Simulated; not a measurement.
Entries from a set of simulations; values are calculated unless marked as measured.

**Mn4Pb, from a guessed structure to a relaxed one**

Symmetry: I4/mmm, No. 139, tetragonal system. Conventional cell: a = 3.898 Å, b = 3.898 Å, c = 9.804 Å, α = 90.00°, β = 90.00°, γ = 90.00°. Pb has 16 Mn at 2.99 to 3.13 Å nearest. Nearest to Mn lie 8 Mn at 2.34 to 2.76 Å and 4 Pb at 3.13 Å. Nearest to Mn lie 5 Mn at 2.32 to 2.34 Å and 4 Pb at 2.99 Å. Farther neighbours are not listed.

```
Pb Mn
1.0
    -1.94909    1.94909    4.90193
     1.94909   -1.94909    4.90193
     1.94909    1.94909   -4.90193
Pb Mn
1 4
Cartesian
  0.0000 0.0000 0.0000
  1.9491 0.0000 2.4510
  0.0000 0.0000 3.7438
  0.0000 0.0000 6.0600
  0.0000 1.9491 2.4510
```

```
method               : DFT, PBE, plane-wave PAW, files of the set soft_1, scalar-relativistic, ferromagnetic start, cell and ions relaxed at zero pressure; PAW set soft_1
program              : unnamed code
settings             : cutoff 420 eV, 9×9×9 k-mesh, Fermi-Dirac occupations, smearing width 0.05 eV, collinear spin, PAW set soft 1, starting moments 0 4 4 4 4 μB
cost                 : 1 run, 60 s in all on 4 threads of Intel Xeon 6975P-C (Granite Rapids), shared host (the runs of this entry)
notes                : The run is spin-polarised, with a total moment of 1.45 μB a cell (absolute 7.49). The program’s warnings: seeded moment not kept. Spin-orbit coupling is left out, which can matter for elements this heavy.
space group, relaxed : I4/mmm
conventional cell    : a = 3.898, b = 3.898, c = 9.804 Å; α = 90.0°, β = 90.0°, γ = 90.0°
volume per atom      : 14.90 Å³ (guess 15.75)
total moment         : 1.45 μB in the cell of 5 atoms
```

Mn4Pb relaxes to I4/mmm with a = 3.898, b = 3.898 and c = 9.804 Å. The guessed volume was 6 % too large.

[Logs are printed without paths, hosts, clocks, repeated set-up lines and the standing remarks that a program may print on its own settings, such as how far it seeks lower states.]

[Hosts, paths, dates, database ids (printed as entryN), source tags and the programs' standing remarks are cut or masked in the printed files.]
